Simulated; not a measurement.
## Simulated STM of 1T-SbTeI, 3 layers, AA

Aim: Tersoff-Hamann images and vacuum spectra of 1T-SbTeI, 3 layers, AA.

Main program and level: unnamed code; plane-wave DFT, LDA, built-in PAW, in the first sound run; inputs show where later runs differ.

## 1. Starting point

The cell holds 9 atoms: 3 I, 3 Sb and 3 Te. Cell: a = 4.277 Å, b = 4.277 Å, c = 62.982 Å, α = 90.0°, β = 90.0°, γ = 120.0°. Vacuum lies along c.

## 2. Relaxation

The starting cell is a guess, so the in-plane lattice and the atoms are relaxed first, with the slab cut off from its images along the normal.

Contents of input.yaml:

```yaml
crystal:
  lattice:
    - [4.27725, 0.0, 0.0]
    - [-2.138625, 3.7042071583, 0.0]
    - [0.0, 0.0, 62.9822916694]
  atoms:
    - { symbol: I, position: [0.6666666667, 0.3333333333, 0.3731207515] }
    - { symbol: Sb, position: [0.0, 0.0, 0.399034619] }
    - { symbol: Te, position: [0.3333333333, 0.6666666667, 0.4227764639] }
    - { symbol: I, position: [0.6666666667, 0.3333333333, 0.4751721438] }
    - { symbol: Sb, position: [0.0, 0.0, 0.5010860113] }
    - { symbol: Te, position: [0.3333333333, 0.6666666667, 0.5248278562] }
    - { symbol: I, position: [0.6666666667, 0.3333333333, 0.5772235361] }
    - { symbol: Sb, position: [0.0, 0.0, 0.6031374036] }
    - { symbol: Te, position: [0.3333333333, 0.6666666667, 0.6268792485] }
  periodic: [true, true, false]
kpoints:
  mp_grid: { grid: [8, 8, 1] }
hamiltonian:
  xc: lda
scf:
  occupations: { method: fermi_dirac, width: 0.05 }
  convergence: { dr2_threshold: 1.0e-09 }
relax:
  f_tol: 0.015
  max_steps: 90
  cell: {}
output:
  write_potential: true
  write_density: true
  volumetric_format: npy
```

On the command line:

```bash
$ dft run input.yaml --threads 4 --pin off --max-ram 12288MiB --backend cpu --events-out ev --progress --plain --runs-dir out
```

Numbers of over 12 decimals in the logs are rounded to 6 here.

Log:

```text
Warning: relax.cell: scf.convergence.dr2_threshold = 1e-9 eV is looser than the 1.33317635328e-10 eV advised for a relaxation that steers and ends on the stress (1e-10 eV for each atom of the cell: 9, times the square of relax.cell.stress_2d_tol = 0.05 N/m over 26.0 Å (the atoms' height at the walk's start and 5 Å past either face), 1.924e-2 GPa, over a crystal's default 0.05). What an SCF threshold leaves in a stress goes as its square root, and in the free energy as the threshold itself, and one threshold admits the most on a small cell: [figures from the program's tests cut] Set scf.convergence.dr2_threshold to 1.33317635328e-10 eV or tighter. [rest of the remark cut]
Engine: dft, aarch64-unknown-linux-gnu
Pseudopotentials: kind: paw
Pseudopotential: I, paw, valence charge 17, recommended cutoff 420 eV (normal), I.paw
Pseudopotential: Sb, paw, valence charge 15, recommended cutoff 420 eV (normal), Sb.paw
Pseudopotential: Te, paw, valence charge 16, recommended cutoff 420 eV (normal), Te.paw
Functional definition: SPW92
  exchange = slater_x
  correlation = pw_c
Crystal: 9 atoms, lattice volume = 997.880 Å³
Basis set: ecut = 420 eV, 19429 PW (Γ)
Bands: 87, of which v1, the nominal top of the filled ones, is band 72 counted from 1 (71 counted from 0)
Symmetry: 6 space group operations
Space group: P3m1 (ITA 156), of the structure as read, at distance tolerance 1.0e-4 Å
k-points: 10 of 64 (time reversal used)
Non-local potential: I, projectors of the file, l = 0: 2, l = 1: 2, l = 2: 2, l = 3: 2
Non-local potential: Sb, projectors of the file, l = 0: 2, l = 1: 2, l = 2: 2, l = 3: 2
Non-local potential: Te, projectors of the file, l = 0: 2, l = 1: 2, l = 2: 2, l = 3: 2
PAW form: soft (Blöchl's): semilocal exchange-correlation on the pseudo side does not see the compensation charge
PAW frozen core: I, regenerated for the run's functional, and the local potential with it (the file was generated under x = pbe(κ = 0.804, μ = 0.219515), c = pbe(β = 0.066725))
PAW frozen core: Sb, regenerated for the run's functional, and the local potential with it (the file was generated under x = pbe(κ = 0.804, μ = 0.219515), c = pbe(β = 0.066725))
PAW frozen core: Te, regenerated for the run's functional, and the local potential with it (the file was generated under x = pbe(κ = 0.804, μ = 0.219515), c = pbe(β = 0.066725))
PAW one-centre angular grid: I, 590 points (default); XC on 64 Gauss nodes
PAW one-centre angular grid: Sb, 590 points (default); XC on 64 Gauss nodes
PAW one-centre angular grid: Te, 590 points (default); XC on 64 Gauss nodes
Initial density: superposition of atomic densities (neutral atoms: chi_scale 0, normalization atom), corrected by the library's trained network
Initial wavefunctions: pseudopotential atomic-orbital guess
Functional: x = slater, c = lda
SCF iter   1: F=—  HF=-61557.409158 eV  |F-HF|=—  |Δ(HF+E_count)|=         —  Δρ=3.10e-3  dr2=7.23e-1  ethr=1.77e-3  ⟨swp⟩=16.3  Hψ=5811  notcnv=0  defer=16
preconditioner: auto → LDOS  [insulator: Δε(μ)=0.335 eV  Ē_g=9.174 eV  σ=0.050 eV  W_gap=0.90  n_scr=164 (ndim 8)  ℏωp=8.6 eV  f_vac=0.689  D(μ)=0.61/eV (n_scr^D=6)  ε∞_Penn≈1.9  β→1.0]
SCF iter   2: F=—  HF=-61557.883390 eV  |F-HF|=—  |Δ(HF+E_count)|=   4.74e-1  Δρ=5.85e-3  dr2=7.07e0  ethr=5.02e-4  ⟨swp⟩=4.9  Hψ=1668  notcnv=0  defer=68  recentre
SCF iter   3: F=—  HF=-61557.373006 eV  |F-HF|=—  |Δ(HF+E_count)|=   5.10e-1  Δρ=2.19e-3  dr2=1.50e-1  ethr=5.02e-4  ⟨swp⟩=5.5  Hψ=2411  notcnv=0  defer=62
SCF iter   4: F=—  HF=-61557.360315 eV  |F-HF|=—  |Δ(HF+E_count)|=   1.27e-2  Δρ=1.10e-3  dr2=3.97e-2  ethr=1.04e-4  ⟨swp⟩=3.3  Hψ=1252  notcnv=0  defer=62
SCF iter   5: F=—  HF=-61557.357408 eV  |F-HF|=—  |Δ(HF+E_count)|=   2.91e-3  Δρ=4.12e-4  dr2=7.07e-3  ethr=2.76e-5  ⟨swp⟩=2.8  Hψ=1100  notcnv=0  defer=62
SCF iter   6: F=—  HF=-61557.357011 eV  |F-HF|=—  |Δ(HF+E_count)|=   3.97e-4  Δρ=1.32e-4  dr2=7.66e-4  ethr=4.91e-6  ⟨swp⟩=3.0  Hψ=1144  notcnv=0  defer=62
SCF iter   7: F=—  HF=-61557.356944 eV  |F-HF|=—  |Δ(HF+E_count)|=   6.74e-5  Δρ=4.94e-5  dr2=2.61e-4  ethr=5.32e-7  ⟨swp⟩=2.5  Hψ=1147  notcnv=0  defer=62
SCF iter   8: F=—  HF=-61557.356920 eV  |F-HF|=—  |Δ(HF+E_count)|=   2.43e-5  Δρ=1.66e-5  dr2=5.91e-5  ethr=1.81e-7  ⟨swp⟩=2.1  Hψ=1103  notcnv=0  defer=62
SCF iter   9: F=—  HF=-61557.356922 eV  |F-HF|=—  |Δ(HF+E_count)|=   2.55e-6  Δρ=7.76e-6  dr2=1.99e-5  ethr=4.11e-8  ⟨swp⟩=2.2  Hψ=984  notcnv=0  defer=62
SCF iter  10: F=—  HF=-61557.356919 eV  |F-HF|=—  |Δ(HF+E_count)|=   3.57e-6  Δρ=2.72e-6  dr2=1.24e-6  ethr=1.38e-8  ⟨swp⟩=2.1  Hψ=967  notcnv=0  defer=62
SCF iter  11: F=—  HF=-61557.356725 eV  |F-HF|=—  |Δ(HF+E_count)|=   1.94e-4  Δρ=1.36e-6  dr2=1.14e-7  ethr=8.64e-10  ⟨swp⟩=2.8  Hψ=1280  notcnv=0  defer=62
SCF iter  12: F=—  HF=-61557.356725 eV  |F-HF|=—  |Δ(HF+E_count)|=  2.84e-10  Δρ=6.36e-7  dr2=4.76e-8  ethr=7.92e-11  ⟨swp⟩=3.0  Hψ=1376  notcnv=0  defer=62
SCF iter  13: F=—  HF=-61557.356725 eV  |F-HF|=—  |Δ(HF+E_count)|=   4.38e-9  Δρ=2.08e-7  dr2=2.37e-9  ethr=3.31e-11  ⟨swp⟩=2.6  Hψ=1035  notcnv=0  defer=62
SCF iter  14: F=-61557.356725 eV  HF=-61557.356725 eV  |F-HF|=2.33e-10  |Δ(HF+E_count)|=  2.91e-11  Δρ=8.46e-8  dr2=1.34e-10  ethr=1.00e-12  ⟨swp⟩=11.4  Hψ=5455  notcnv=0
SCF 1 converged in 14 iterations: F = -61557.356725 eV  dr2 = 1.34e-10
  greatest PAW one-centre occupation: 1.000 electrons in one spin orbital (limit 2), on the I atom at site 3 (counted from 0), in its partial waves of l = 2
relax step   1: F+E_penalty+E_count = -61557.35672458 eV  Δ(F+E_penalty+E_count) = +0.000e0 eV  max|allowed force component| = 1.706e0 eV/Å  Δτ_max = 0.0000 Å  P = +7.954 N/m  Ω = 997.880 Å³  fix = [c, alpha, beta]  reactions: c +0.000 N/m  (14 SCF iters, accepted)
Crystal: 9 atoms, lattice volume = 1009.152 Å³
Basis set: ecut = 420 eV, 19657 PW (Γ)
Initial density: handed on by an earlier stage of this run
Initial wavefunctions: those handed on with the density
iter 1 solved again at ethr=4.20e-4 eV; its pass at ethr=3.10e-3 eV (dr2=6.05e-1 eV) is discarded
SCF iter   1: F=—  HF=-61558.363700 eV  |F-HF|=—  |Δ(HF+E_count)|=         —  Δρ=3.07e-3  dr2=6.29e-1  ethr=4.20e-4  ⟨swp⟩=4.0  Hψ=5358  notcnv=0
preconditioner: auto → Resta (q_TF=auto, 1.972 Å⁻¹)  ε∞=1.9  [insulator: Δε(μ)=0.707 eV  Ē_g=8.877 eV  σ=0.050 eV  W_gap=1.00  n_scr=164 (ndim 8)  ℏωp=8.6 eV  f_vac=0.683  D(μ)=0.00/eV (n_scr^D=0)  ε∞_Penn≈1.9  vacuum switching on, ρ_ref=5.7e-3 e/Å³]
SCF iter   2: F=—  HF=-61559.244061 eV  |F-HF|=—  |Δ(HF+E_count)|=   8.80e-1  Δρ=8.79e-3  dr2=1.29e2  ethr=4.20e-4  ⟨swp⟩=4.9  Hψ=2437  notcnv=0  defer=71  recentre
[...]
relax step   3: F+E_penalty+E_count = -61558.42088288 eV  Δ(F+E_penalty+E_count) = -1.135e-1 eV  max|allowed force component| = 1.699e-1 eV/Å  Δτ_max = 0.1840 Å  P = -0.761 N/m  Ω = 980.258 Å³  energy of the carried Pulay correction = +1.262e-3 eV  fix = [c, alpha, beta]  reactions: c -0.000 N/m  (15 SCF iters, accepted)
[...]
relax step   4: F+E_penalty+E_count = -61558.43660301 eV  Δ(F+E_penalty+E_count) = -1.572e-2 eV  max|allowed force component| = 2.930e-2 eV/Å  Δτ_max = 0.1262 Å  P = -0.146 N/m  Ω = 965.540 Å³  energy of the carried Pulay correction = +2.345e-3 eV  fix = [c, alpha, beta]  reactions: c -0.000 N/m  (14 SCF iters, accepted)
[...]
relax step   5: F+E_penalty+E_count = -61558.43734877 eV  Δ(F+E_penalty+E_count) = -7.458e-4 eV  max|allowed force component| = 1.053e-2 eV/Å  Δτ_max = 0.0242 Å  P = -0.021 N/m  Ω = 963.941 Å³  energy of the carried Pulay correction = +2.464e-3 eV  fix = [c, alpha, beta]  reactions: c -0.000 N/m  (13 SCF iters, accepted)
Initial wavefunctions: pseudopotential atomic-orbital guess (no wavefunctions were taken with the density)
iter 1 solved again at ethr=3.50e-6 eV; its pass at ethr=3.10e-3 eV (dr2=5.04e-3 eV) is discarded
SCF iter   1: F=—  HF=-61558.435184 eV  |F-HF|=—  |Δ(HF+E_count)|=         —  Δρ=2.22e-5  dr2=8.25e-7  ethr=3.50e-6  ⟨swp⟩=4.9  Hψ=8265  notcnv=0
eigensolver tolerance schedule: the retry pair's looser diagonalisation over-reported the residual by 6103.32 of it (diagonalisation noise at an unbounded share of the residual, at the tolerance the schedule requests for it); recorded, not acted on — ethr = c·dr2/N_el stays at c = 1.0e-1
preconditioner: auto → Resta (q_TF=auto, 1.987 Å⁻¹)  ε∞=2.0  [insulator: Δε(μ)=0.537 eV  Ē_g=8.799 eV  σ=0.050 eV  W_gap=0.99  n_scr=152 (ndim 8)  ℏωp=8.8 eV  f_vac=0.673  D(μ)=0.02/eV (n_scr^D=0)  ε∞_Penn≈2.0  vacuum switching on, ρ_ref=5.6e-3 e/Å³]
SCF iter   2: F=—  HF=-61558.434995 eV  |F-HF|=—  |Δ(HF+E_count)|=   1.90e-4  Δρ=1.02e-5  dr2=3.49e-7  ethr=5.73e-10  ⟨swp⟩=5.7  Hψ=2979  notcnv=0
SCF iter   3: F=—  HF=-61558.434995 eV  |F-HF|=—  |Δ(HF+E_count)|=   2.84e-7  Δρ=5.23e-6  dr2=5.02e-6  ethr=2.42e-10  ⟨swp⟩=2.8  Hψ=1402  notcnv=0  recentre
SCF iter   4: F=—  HF=-61558.434995 eV  |F-HF|=—  |Δ(HF+E_count)|=   2.30e-7  Δρ=3.20e-6  dr2=4.81e-7  ethr=2.42e-10  ⟨swp⟩=2.6  Hψ=1059  notcnv=0
SCF iter   5: F=—  HF=-61558.434995 eV  |F-HF|=—  |Δ(HF+E_count)|=   1.31e-8  Δρ=1.01e-6  dr2=2.53e-8  ethr=2.42e-10  ⟨swp⟩=1.5  Hψ=983  notcnv=0
SCF iter   6: F=—  HF=-61558.434995 eV  |F-HF|=—  |Δ(HF+E_count)|=  4.66e-10  Δρ=6.16e-7  dr2=2.06e-8  ethr=1.76e-11  ⟨swp⟩=2.4  Hψ=1220  notcnv=0
SCF iter   7: F=—  HF=-61558.434995 eV  |F-HF|=—  |Δ(HF+E_count)|=   2.05e-9  Δρ=3.40e-7  dr2=3.26e-9  ethr=1.43e-11  ⟨swp⟩=1.5  Hψ=908  notcnv=0
SCF iter   8: F=—  HF=-61558.434995 eV  |F-HF|=—  |Δ(HF+E_count)|=  1.75e-10  Δρ=1.66e-7  dr2=1.68e-9  ethr=2.26e-12  ⟨swp⟩=2.0  Hψ=1056  notcnv=0
SCF iter   9: F=-61558.434995 eV  HF=-61558.434995 eV  |F-HF|=3.49e-10  |Δ(HF+E_count)|=  1.31e-10  Δρ=6.03e-8  dr2=4.36e-11  ethr=1.00e-12  ⟨swp⟩=17.0  Hψ=5633  notcnv=0
SCF 6 converged in 9 iterations: F = -61558.434995 eV  dr2 = 4.36e-11
relax step   6: F+E_penalty+E_count = -61558.43499488 eV  Δ(F+E_penalty+E_count) = +2.354e-3 eV  max|allowed force component| = 1.050e-2 eV/Å  Δτ_max = 0.0000 Å  P = -0.027 N/m  Ω = 963.941 Å³  fix = [c, alpha, beta]  reactions: c -0.000 N/m  stress off target by 2.73e-2 N/m on what of the cell is left free  SCF on the basis re-selected at this cell (its energy is not comparable with the rows above)  (9 SCF iters)
basis re-selected at this cell: Δ(F+E_penalty+E_count) = +2.354e-3 eV, ΔP = -0.006 N/m vs the last step (what re-selecting the basis moved, of the pressure what is left beyond the Pulay correction that the steps carried, after the strain that the cell walked since its last selection, with what the two solves' SCF thresholds leave and, on support functions, any second-order correction that the steps lacked; it is no m [...]
WARN: The output density's exchange-correlation potential varies sharply where the density is thin. Do not read a vacuum level from v_tot or v_xc, or from such a field of the output density. On a cell that repeats whose density bears no net charge and no dipole along the vacuum's axis use v_es (v_loc + v_h of the components); under efield.dipole_correction with no amplitude use v_es + v_field, which holds any externa [...]
SCF converged after 9 iterations
Free energy (F): -61558.434995 eV
Harris-Foulkes:  -61558.434995 eV  (|F-HF|=3.49e-10)
Internal energy: -61558.434705 eV  (E = F + TS)
E sigma→0 (E₀):  -61558.434850 eV
Entropy (-TS):   -0.000290 eV (-0.032 meV/atom)
Fermi energy:    -4.761182 eV
--- Per-component energies (eV) ---
  E_band       = -4358.510727
  E_kinetic    = 1739.049434
  E_local      = -1145540.040927  (includes V_loc(G=0)·N_el)
  E_nonlocal   = -77.724296
  E_hartree    = 572195.756989
  E_xc         = -1168.260099
  E_vxc        = -993.676559  (∫ρ·V_xc dr)
  E_paw        = -40781.390600  (= ΣΔE_a)
  E_vpaw       = -3877.628960  (= ΣTr[D̂ρ^β])
  E_aug_tail   = -0.000465  (compensation charges beyond the density's cutoff)
  E_ewald      = 552068.119160
  E_core_change = 6.056099  (= ΣΔE_core)
  E_smearing   = -0.000290  (= −TS)
  E_closure    = -0.000000  (closes the sum)
  Σ components = -61558.434995   (vs F -61558.434995, Δ=0.00e0)
--- Forces (eV/Å), atoms counted from 1 ---
  atom   1  I      0.00000000    -0.00000000     0.00375639
  atom   2  Sb     0.00000000     0.00000000    -0.00332873
  atom   3  Te    -0.00000000     0.00000000    -0.00457807
  atom   4  I      0.00000000     0.00000000     0.00998327
  atom   5  Sb     0.00000000     0.00000000    -0.00797228
  atom   6  Te    -0.00000000     0.00000000    -0.00211840
  atom   7  I      0.00000000     0.00000000     0.01050239
  atom   8  Sb    -0.00000000    -0.00000000    -0.00802178
  atom   9  Te    -0.00000000     0.00000000     0.00179210
  max |Σ_I F_I| component: 1.49e-5 eV/Å
--- 2D stress c σ (N/m, compression-positive) ---
       -0.027253       0.000000       0.000000
        0.000000      -0.027253      -0.000000
        0.000000      -0.000000      -0.000000
  P = ½ c Tr σ = -0.0273 N/m
--- Band table (eV; the first three rows and the last of 10) ---
  k-point 0: bands = [... 68 lower, -5.9414, -5.9414, -5.8171, -5.2555, -4.5375, -4.1483, -4.1058, -4.1058, ... 11 higher]
  k-point 1: bands = [... 68 lower, -5.9173, -5.8967, -5.4938, -5.0750, -4.3664, -3.9332, -3.8565, -3.6896, ... 11 higher]
  k-point 2: bands = [... 68 lower, -6.3940, -6.0324, -5.9565, -5.4520, -4.1578, -3.5630, -3.4406, -3.1186, ... 11 higher]
  k-point 9: bands = [... 68 lower, -6.7077, -6.5252, -6.1669, -5.6622, -3.7135, -3.2409, -3.0587, -2.7332, ... 11 higher]
  the weakly bound empty levels are not read free of the cell's end (no_gap_told)
--- Relaxed structure (5 steps of the walk, 5 accepted, 1 SCFs on fresh bases) ---
  F+E_penalty+E_count = -61558.43499488 eV   max|allowed force component| = 1.050e-2 eV/Å   (the final SCF, on the basis selected at the relaxed cell)
  cell:  # Å, volume = 963.9414 Å³
    - [4.203884, 0.0, 0]
    - [-2.101942, 3.640671, 0]
    - [0, 0, 62.9822916694]
  atoms:
    - { symbol: I, position: [0.666667, 0.333333, 0.364900] }
    - { symbol: Sb, position: [-7.505565292903205e-19, -1.5011130585806418e-18, 0.396649] }
    - { symbol: Te, position: [0.333333, 0.666667, 0.423266] }
    - { symbol: I, position: [0.666667, 0.333333, 0.470133] }
    - { symbol: Sb, position: [3.6054577717627444e-19, 7.210915543525491e-19, 0.502232] }
    - { symbol: Te, position: [0.333333, 0.666667, 0.528774] }
    - { symbol: I, position: [0.666667, 0.333333, 0.575625] }
    - { symbol: Sb, position: [1.4221638653181922e-18, 2.844327730636385e-18, 0.607658] }
    - { symbol: Te, position: [0.333333, 0.666667, 0.634021] }
```

The job ended after 3.5 min (4 threads of Arm Neoverse V2, shared host; peak memory 2.2 GiB).

Step by step:

| step | energy less that of the first step (eV) | largest force component (eV/Å) | volume (Å³) |
| --- | --- | --- | --- |
| 1 | 0.0000 | 1.7057 | 997.88 |
| 2 | -0.9507 | 0.4253 | 1009.15 |
| 3 | -1.0642 | 0.1699 | 980.26 |
| 4 | -1.0799 | 0.0293 | 965.54 |
| 5 | -1.0806 | 0.0105 | 963.94 |
| 6* | -1.0783 | 0.0105 | 963.94 |

Relaxation steps marked * repeat the geometry before them on a plane-wave basis chosen anew for their cell, so energy and pressure can jump there.

Forces are held to the 6 operations that the run works with; a distortion that breaks them can't arise in this run.

| cell as run | before | after | change |
| --- | --- | --- | --- |
| a (Å) | 4.277 | 4.204 | -1.7 % |
| b (Å) | 4.277 | 4.204 | -1.7 % |

The atoms that moved most (Å, along periodic axes as changes of fractional coordinates times the final cell, across vacuum about the mean position):

| atom | dx | dy | dz | length |
| --- | --- | --- | --- | --- |
| I1 | 0.000 | 0.000 | -0.518 | 0.518 |
| Te9 | 0.000 | 0.000 | 0.450 | 0.450 |
| I4 | 0.000 | 0.000 | -0.317 | 0.317 |
| Sb8 | 0.000 | 0.000 | 0.285 | 0.285 |
| Te6 | 0.000 | 0.000 | 0.249 | 0.249 |
| Sb2 | 0.000 | 0.000 | -0.150 | 0.150 |
| I7 | 0.000 | 0.000 | -0.101 | 0.101 |
| Sb5 | 0.000 | 0.000 | 0.072 | 0.072 |

This step gave:

```
energy at zero smearing : -61558.4349 eV
```

The lattice constant a goes from 4.277 to 4.204 Å.

(Continued in part 2 of 4.)

[Logs are printed without paths, hosts, clocks, repeated set-up lines and the standing remarks that a program may print on its own settings, such as how far it seeks lower states.]

[Hosts, paths, dates, database ids (printed as entryN), source tags and the programs' standing remarks are cut or masked in the printed files.]
